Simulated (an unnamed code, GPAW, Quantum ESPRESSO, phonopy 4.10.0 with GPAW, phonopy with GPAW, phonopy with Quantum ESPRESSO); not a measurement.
# CsBeI3 (Pm-3m): frozen phonons in the unit cell, part 2 of 2

Wanted: relaxed cell and Γ modes of CsBeI3 (Pm-3m), from more than one program.

Quantum ESPRESSO 7.5; DFT LDA, scalar-relativistic, plane waves, PseudoDojo norm-conserving pseudopotentials (first level; the others are named where they enter).

So far. Step 4 (Forces on displaced atoms, Quantum ESPRESSO LDA (own …): The largest force components lie between 0.024 and 0.048 eV/Å. Step 5 (From forces to phonons, Quantum ESPRESSO LDA (own cell)): The lowest optical mode at Γ is imaginary, 275i cm⁻¹.

The structure was built from a prototype and need not be the compound's stable phase.

## (7) Forces on displaced atoms, GPAW LDA (own cell)

Level of this step: DFT LDA, scalar-relativistic, plane waves, GPAW PAW setups (GPAW).

forces.py reads:

```python
import os
import numpy as np
from ase.io import read, write
from gpaw import GPAW, PW, FermiDirac
from glob import glob
from ase.parallel import parprint, world

def calculator(label):
    return GPAW(mode=PW(650), xc='LDA', kpts={'size': (8, 8, 8), 'gamma': True}, occupations=FermiDirac(0.1),
                convergence={'forces': 1e-4, 'density': 1e-7}, maxiter=200, txt=label + '.txt')

forces = []
for name in sorted(glob('POSCAR-*')):
    atoms = read(name, format='vasp')
    atoms.calc = calculator(name.replace('POSCAR', 'disp'))
    forces.append(atoms.get_forces())
    parprint(name, 'energy', round(atoms.get_potential_energy(), 6), 'eV  largest force', round(float(abs(forces[-1]).max()), 5), 'eV/A', flush=True)
if world.rank == 0:
    np.save('forces.npy', np.array(forces))
```

POSCAR reads:

```
Cs Be I 
 1.0000000000000000
     5.4142586000000010    0.0000000000000000    0.0000000000000000
     0.0000000000000000    5.4142586000000010    0.0000000000000000
     0.0000000000000000    0.0000000000000000    5.4142586000000010
 Cs  Be  I  
   1   1   3
Direct
  0.0000000000000000  0.0000000000000000  0.0000000000000000
  0.5000000000000000  0.5000000000000000  0.5000000000000000
  0.5000000000000000  0.5000000000000000  0.0000000000000000
  0.5000000000000000  0.0000000000000000  0.5000000000000000
  0.0000000000000000  0.5000000000000000  0.5000000000000000
```

displace.py reads:

```python
import phonopy
from phonopy.interface.calculator import read_crystal_structure, write_supercells_with_displacements

cell, info = read_crystal_structure('POSCAR', interface_mode='vasp')
ph = phonopy.Phonopy(cell, supercell_matrix=[1, 1, 1], primitive_matrix='P')
ph.generate_displacements(distance=0.02)
write_supercells_with_displacements('vasp', ph.supercell, ph.supercells_with_displacements)
ph.save('phonopy_disp.yaml')
print(len(ph.supercells_with_displacements), 'displaced supercells of', len(ph.supercell), 'atoms')
```

On the command line:

```bash
> python displace.py
> mpirun -n 4 gpaw python forces.py
```

The log of the run:

```text
POSCAR-001 energy -14.888211 eV  largest force 0.03228 eV/A
POSCAR-002 energy -14.889025 eV  largest force 0.04838 eV/A
POSCAR-003 energy -14.888329 eV  largest force 0.02403 eV/A
```

Worked out from the results:

```
net force left over, by displaced cell : 0, 0, 0 eV/Å
```

The largest force components lie between 0.024 and 0.048 eV/Å. The forces are taken at 650 eV, well under the cutoff of the relaxation, so they carry a larger basis error.

## (8) From forces to phonons, GPAW LDA (own cell)

phonons.py reads:

```python
import numpy as np
import phonopy

ph = phonopy.load('phonopy_disp.yaml', produce_fc=False, is_nac=False)
f = np.load('forces.npy')
ph.forces = f - f.mean(axis=1, keepdims=True)
ph.produce_force_constants()
ph.symmetrize_force_constants()
ph.run_qpoints([[0, 0, 0]])
print('THz', np.round(ph.qpoints.frequencies[0], 3))
ph.set_irreps([0, 0, 0], degeneracy_tolerance=0.05)
ph.show_irreps()
```

On the command line:

```bash
> python phonons.py
```

The log of the run:

```text
THz [-8.25  -8.25  -8.25  -0.     0.     0.     1.68   1.68   1.68   1.745
  1.745  1.745  2.624  2.624  2.624]

-------------------------------
  Irreducible representations
-------------------------------
q-point: [0. 0. 0.]
Point group: m-3m
Point group at q-point: m-3m

Original rotation matrices:

     1         2         3         4         5         6
 --------  --------  --------  --------  --------  --------
  1  0  0  -1  0  0   0 -1  0   0  1  0  -1  0  0   1  0  0
  0  1  0   0 -1  0   1  0  0  -1  0  0   0 -1  0   0  1  0
  0  0  1   0  0 -1   0  0  1   0  0 -1   0  0  1   0  0 -1

     7         8         9        10        11        12
 --------  --------  --------  --------  --------  --------
  0  1  0   0 -1  0   1  0  0  -1  0  0   0 -1  0   0  1  0
 -1  0  0   1  0  0   0 -1  0   0  1  0  -1  0  0   1  0  0
  0  0  1   0  0 -1   0  0 -1   0  0  1   0  0 -1   0  0  1

    13        14        15        16        17        18
 --------  --------  --------  --------  --------  --------
 -1  0  0   1  0  0   0  1  0   0 -1  0   0  0  1   0  0 -1
  0  1  0   0 -1  0   1  0  0  -1  0  0   1  0  0  -1  0  0
  0  0 -1   0  0  1   0  0 -1   0  0  1   0  1  0   0 -1  0

    19        20        21        22        23        24
 --------  --------  --------  --------  --------  --------
  0  0  1   0  0 -1   0  0  1   0  0 -1   0  0  1   0  0 -1
  0 -1  0   0  1  0  -1  0  0   1  0  0   0  1  0   0 -1  0
  1  0  0  -1  0  0   0 -1  0   0  1  0  -1  0  0   1  0  0

    25        26        27        28        29        30
 --------  --------  --------  --------  --------  --------
  0  0 -1   0  0  1   0  0 -1   0  0  1   0  0 -1   0  0  1
  1  0  0  -1  0  0   0 -1  0   0  1  0  -1  0  0   1  0  0
  0 -1  0   0  1  0  -1  0  0   1  0  0   0  1  0   0 -1  0

    31        32        33        34        35        36
 --------  --------  --------  --------  --------  --------
  0  0 -1   0  0  1   0  1  0   0 -1  0   1  0  0  -1  0  0
[...]
37        38        39        40        41        42
 --------  --------  --------  --------  --------  --------
[...]
43        44        45        46        47        48
 --------  --------  --------  --------  --------  --------
[...]
Transformation matrix:

 1.000  0.000  0.000
 0.000  1.000  0.000
 0.000  0.000  1.000

Rotation matrices after transformation matrix:

     E         i        C4        S4       C4^2       sgh
 --------  --------  --------  --------  --------  --------
[...]
C4        S4       C4^2       sgh       C2        sgd
 --------  --------  --------  --------  --------  --------
[...]
C4^2       sgh       C2        sgd       C3        S6
 --------  --------  --------  --------  --------  --------
[...]
C2        sgd       C3        S6        C4        S4
 --------  --------  --------  --------  --------  --------
[...]
C3        S6        C2        sgd       C3        S6
 --------  --------  --------  --------  --------  --------
[...]
C4        S4        C3        S6        C4        S4
 --------  --------  --------  --------  --------  --------
[...]
0  1  0   0 -1  0   0  0  1   0  0 -1   0  0  1   0  0 -1
  1  0  0  -1  0  0   1  0  0  -1  0  0   0 -1  0   0  1  0

    C3        S6        C2        sgd       C3        S6
 --------  --------  --------  --------  --------  --------
  0 -1  0   0  1  0  -1  0  0   1  0  0   0 -1  0   0  1  0
  0  0  1   0  0 -1   0  0  1   0  0 -1   0  0 -1   0  0  1
 -1  0  0   1  0  0   0  1  0   0 -1  0   1  0  0  -1  0  0

    C2        sgd       C3        S6        C4        S4
 --------  --------  --------  --------  --------  --------
 -1  0  0   1  0  0   0  1  0   0 -1  0   1  0  0  -1  0  0
  0  0 -1   0  0  1   0  0 -1   0  0  1   0  0 -1   0  0  1
  0 -1  0   0  1  0  -1  0  0   1  0  0   0  1  0   0 -1  0

Character table:

  1 (  -8.250): T1u
    ( 3,   0.0) ( 3, 180.0) ( 1,   0.0) ( 1, 180.0) ( 1, 180.0) ( 1,   0.0)
    ( 1,   0.0) ( 1, 180.0) ( 1, 180.0) ( 1,   0.0) ( 1, 180.0) ( 1,   0.0)
    ( 1, 180.0) ( 1,   0.0) ( 1, 180.0) ( 1,   0.0) ( 0,   0.0) ( 0,   0.0)
    ( 1, 180.0) ( 1,   0.0) ( 0,   0.0) ( 0,   0.0) ( 1,   0.0) ( 1, 180.0)
    ( 0,   0.0) ( 0,   0.0) ( 1, 180.0) ( 1,   0.0) ( 0,   0.0) ( 0,   0.0)
    ( 1,   0.0) ( 1, 180.0) ( 0,   0.0) ( 0,   0.0) ( 1,   0.0) ( 1, 180.0)
    ( 0,   0.0) ( 0,   0.0) ( 1, 180.0) ( 1,   0.0) ( 0,   0.0) ( 0,   0.0)
    ( 1, 180.0) ( 1,   0.0) ( 0,   0.0) ( 0,   0.0) ( 1,   0.0) ( 1, 180.0)

  4 (  -0.000): T1u
    ( 3,   0.0) ( 3, 180.0) ( 1,   0.0) ( 1, 180.0) ( 1, 180.0) ( 1,   0.0)
    ( 1,   0.0) ( 1, 180.0) ( 1, 180.0) ( 1,   0.0) ( 1, 180.0) ( 1,   0.0)
    ( 1, 180.0) ( 1,   0.0) ( 1, 180.0) ( 1,   0.0) ( 0,   0.0) ( 0,   0.0)
    ( 1, 180.0) ( 1,   0.0) ( 0,   0.0) ( 0,   0.0) ( 1,   0.0) ( 1, 180.0)
    ( 0,   0.0) ( 0,   0.0) ( 1, 180.0) ( 1,   0.0) ( 0,   0.0) ( 0,   0.0)
    ( 1,   0.0) ( 1, 180.0) ( 0,   0.0) ( 0,   0.0) ( 1,   0.0) ( 1, 180.0)
    ( 0,   0.0) ( 0,   0.0) ( 1, 180.0) ( 1,   0.0) ( 0,   0.0) ( 0,   0.0)
    ( 1, 180.0) ( 1,   0.0) ( 0,   0.0) ( 0,   0.0) ( 1,   0.0) ( 1, 180.0)

  7 (   1.680): T2u
[...]
10 (   1.745): T1u
[...]
13 (   2.624): T1u
    ( 3,   0.0) ( 3, 180.0) ( 1,   0.0) ( 1, 180.0) ( 1, 180.0) ( 1,   0.0)
    ( 1,   0.0) ( 1, 180.0) ( 1, 180.0) ( 1,   0.0) ( 1, 180.0) ( 1,   0.0)
    ( 1, 180.0) ( 1,   0.0) ( 1, 180.0) ( 1,   0.0) ( 0,   0.0) ( 0,   0.0)
    ( 1, 180.0) ( 1,   0.0) ( 0,   0.0) ( 0,   0.0) ( 1,   0.0) ( 1, 180.0)
    ( 0,   0.0) ( 0,   0.0) ( 1, 180.0) ( 1,   0.0) ( 0,   0.0) ( 0,   0.0)
    ( 1,   0.0) ( 1, 180.0) ( 0,   0.0) ( 0,   0.0) ( 1,   0.0) ( 1, 180.0)
    ( 0,   0.0) ( 0,   0.0) ( 1, 180.0) ( 1,   0.0) ( 0,   0.0) ( 0,   0.0)
    ( 1, 180.0) ( 1,   0.0) ( 0,   0.0) ( 0,   0.0) ( 1,   0.0) ( 1, 180.0)
```

Numbers from this step:

* highest optical zone-centre mode (no LO-TO term): 87.52 cm⁻¹
* lowest optical zone-centre mode: -275.2 cm⁻¹

No LO-TO term; unit eigenvectors of the mass-weighted matrix. Modes at Γ, with each element's share of the kinetic energy (negative means imaginary):

| mode | frequency (cm⁻¹) | symmetry | Cs % | Be % | I % |
| --- | --- | --- | --- | --- | --- |
| 1 | -275.2 | T1u | 0 | 97 | 3 |
| 2 | -275.2 | T1u | 0 | 97 | 3 |
| 3 | -275.2 | T1u | 0 | 97 | 3 |
| 4 | 0.0 | T1u | 25 | 2 | 73 |
| 5 | 0.0 | T1u | 25 | 2 | 73 |
| 6 | 0.0 | T1u | 25 | 2 | 73 |
| 7 | 56.0 | T2u | 0 | 0 | 100 |
| 8 | 56.0 | T2u | 0 | 0 | 100 |
| 9 | 56.0 | T2u | 0 | 0 | 100 |
| 10 | 58.2 | T1u | 56 | 1 | 42 |
| 11 | 58.2 | T1u | 56 | 1 | 42 |
| 12 | 58.2 | T1u | 56 | 1 | 42 |
| 13 | 87.5 | T1u | 18 | 0 | 82 |
| 14 | 87.5 | T1u | 18 | 0 | 82 |
| 15 | 87.5 | T1u | 18 | 0 | 82 |

The highest optical mode goes from 87.8 cm⁻¹ in the first level to 87.5 cm⁻¹, in a cell 0.5 % larger.

## (9) The two compared: Quantum ESPRESSO LDA PseudoDojo 76 (own cell) and GPAW LDA 650 (own cell)

Modes are matched by rank at each shared wavevector, so modes of unlike symmetry can be paired where their order differs.

Numbers from this step:

```
root-mean-square difference : 0.22 cm⁻¹
largest difference          : 0.3 cm⁻¹
```

Mode numbers are those of the first run; the acoustic modes at Γ are left out. Frequencies side by side, by row:

| q (reciprocal lattice) | mode | Quantum ESPRESSO LDA PseudoDojo 76 (own cell) (cm⁻¹) | GPAW LDA 650 (own cell) (cm⁻¹) |
| --- | --- | --- | --- |
| 0 0 0 | 1 | -275 | -275.2 |
| 0 0 0 | 2 | -275 | -275.2 |
| 0 0 0 | 3 | -275 | -275.2 |
| 0 0 0 | 7 | 56.27 | 56.03 |
| 0 0 0 | 8 | 56.27 | 56.03 |
| 0 0 0 | 9 | 56.27 | 56.03 |
| 0 0 0 | 10 | 58.22 | 58.19 |
| 0 0 0 | 11 | 58.22 | 58.19 |
| 0 0 0 | 12 | 58.22 | 58.19 |
| 0 0 0 | 13 | 87.82 | 87.52 |
| 0 0 0 | 14 | 87.82 | 87.52 |
| 0 0 0 | 15 | 87.82 | 87.52 |

The largest difference on the solved modes is 0.30 cm⁻¹, 0.11 % of the first level's largest frequency in size.

## (10) Forces on displaced atoms, GPAW LDA dzp

Atomic orbitals (dzp) on a grid make a smaller and less complete basis than plane waves.

This step: DFT LDA, scalar-relativistic, numerical atomic orbitals (dzp), GPAW PAW setups (GPAW 26.7.0).

forces.py: that of step 7 with these lines changed.

```diff
@@ -3,3 +3,3 @@
 from ase.io import read, write
-from gpaw import GPAW, PW, FermiDirac
+from gpaw import GPAW, FermiDirac
 from glob import glob
@@ -8,4 +8,4 @@
 def calculator(label):
-    return GPAW(mode=PW(650), xc='LDA', kpts={'size': (8, 8, 8), 'gamma': True}, occupations=FermiDirac(0.1),
-                convergence={'forces': 1e-4, 'density': 1e-7}, maxiter=200, txt=label + '.txt')
+    return GPAW(mode='lcao', basis='dzp', h=0.14, xc='LDA', kpts={'size': (8, 8, 8), 'gamma': True},
+                occupations=FermiDirac(0.1), convergence={'density': 1e-7}, maxiter=200, txt=label + '.txt')
```

POSCAR reads:

```
Cs Be I 
 1.0000000000000000
     5.4059643000000008    0.0000000000000000    0.0000000000000000
     0.0000000000000000    5.4059643000000008    0.0000000000000000
     0.0000000000000000    0.0000000000000000    5.4059643000000008
 Cs  Be  I  
   1   1   3
Direct
  0.0000000000000000  0.0000000000000000  0.0000000000000000
  0.5000000000000000  0.5000000000000000  0.5000000000000000
  0.5000000000000000  0.5000000000000000  0.0000000000000000
  0.5000000000000000  0.0000000000000000  0.5000000000000000
  0.0000000000000000  0.5000000000000000  0.5000000000000000
```

displace.py is that of step 7.

On the command line:

```bash
> python displace.py
> mpirun -n 4 gpaw python forces.py
```

The log of the run:

```text
POSCAR-001 energy -13.976276 eV  largest force 0.01914 eV/A
POSCAR-002 energy -13.97678 eV  largest force 0.03908 eV/A
```

The run was cut off at its time limit.

The time allotted to this level ran out, so this level gives no phonons.

## (11) The ladder

Results are set side by side.

Optical modes at the zone centre, no LO-TO term. Levels:

| level | volume (Å³/atom) | highest (cm⁻¹) | median (cm⁻¹) | lowest optical (cm⁻¹) | imaginary modes |
| --- | --- | --- | --- | --- | --- |
| Quantum ESPRESSO LDA PseudoDojo 76 (own cell) | 31.6 | 87.8 | 57.2 | -275 | 3 |
| GPAW LDA 650 (own cell) | 31.74 | 87.5 | 57.1 | -275.2 | 3 |

The highest mode spans 87.5 to 87.8 cm⁻¹ over the rows.

## (12) Summary of results

* space group after relaxation: Pm-3m
* highest and lowest optical mode, Quantum ESPRESSO LDA PseudoDojo 76 (own cell): 88 and -275 cm⁻¹
* highest and lowest optical mode, GPAW LDA 650 (own cell): 88 and -275 cm⁻¹
* highest optical zone-centre mode (no LO-TO term) (first level): 87.8 cm⁻¹

What this shows: With Quantum ESPRESSO LDA the optical modes of CsBeI3 at the zone centre run from 275i to 88 cm⁻¹, so the structure is a saddle point at this level. Each in its own relaxed cell, GPAW LDA 650 misses Quantum ESPRESSO LDA PseudoDojo 76 by 0.080 % of its largest frequency in size (root mean square). Imaginary modes count as negative numbers here; near zero a small change of the force constants moves a frequency far, so these shares overstate differences in soft modes and another measure could rank the levels otherwise. Where modes are paired by rank, a crossing of modes can hide larger changes than these shares show. No phonons were obtained from GPAW LDA dzp. Every level has imaginary modes at the zone centre, so this structure is a saddle point. These are harmonic frequencies at zero temperature: anharmonic shifts and linewidths and thermal expansion are left out. Spin-orbit coupling is left out, which can matter for the heavy elements here. The functional closes or nearly closes the gap here, so the crystal was run with smearing as for a metal, whatever it is in nature. The unnamed code's run uses PAW files made for PBE under another functional. The structure is a hypothetical one, built on a prototype. The electrons are smeared by 0.1 eV in the forces, which acts like an electron temperature; in a metal or semimetal, modes can move by several per cent with it and with the k mesh.

[Host names and launcher messages were left out of these logs when they were recorded.]

[Logs are printed without paths, hosts, clocks, repeated set-up lines and the standing remarks that a program may print on its own settings, such as how far it seeks lower states.]

[Hosts, paths, dates, database ids (printed as entryN), source tags and the programs' standing remarks are cut or masked in the printed files.]
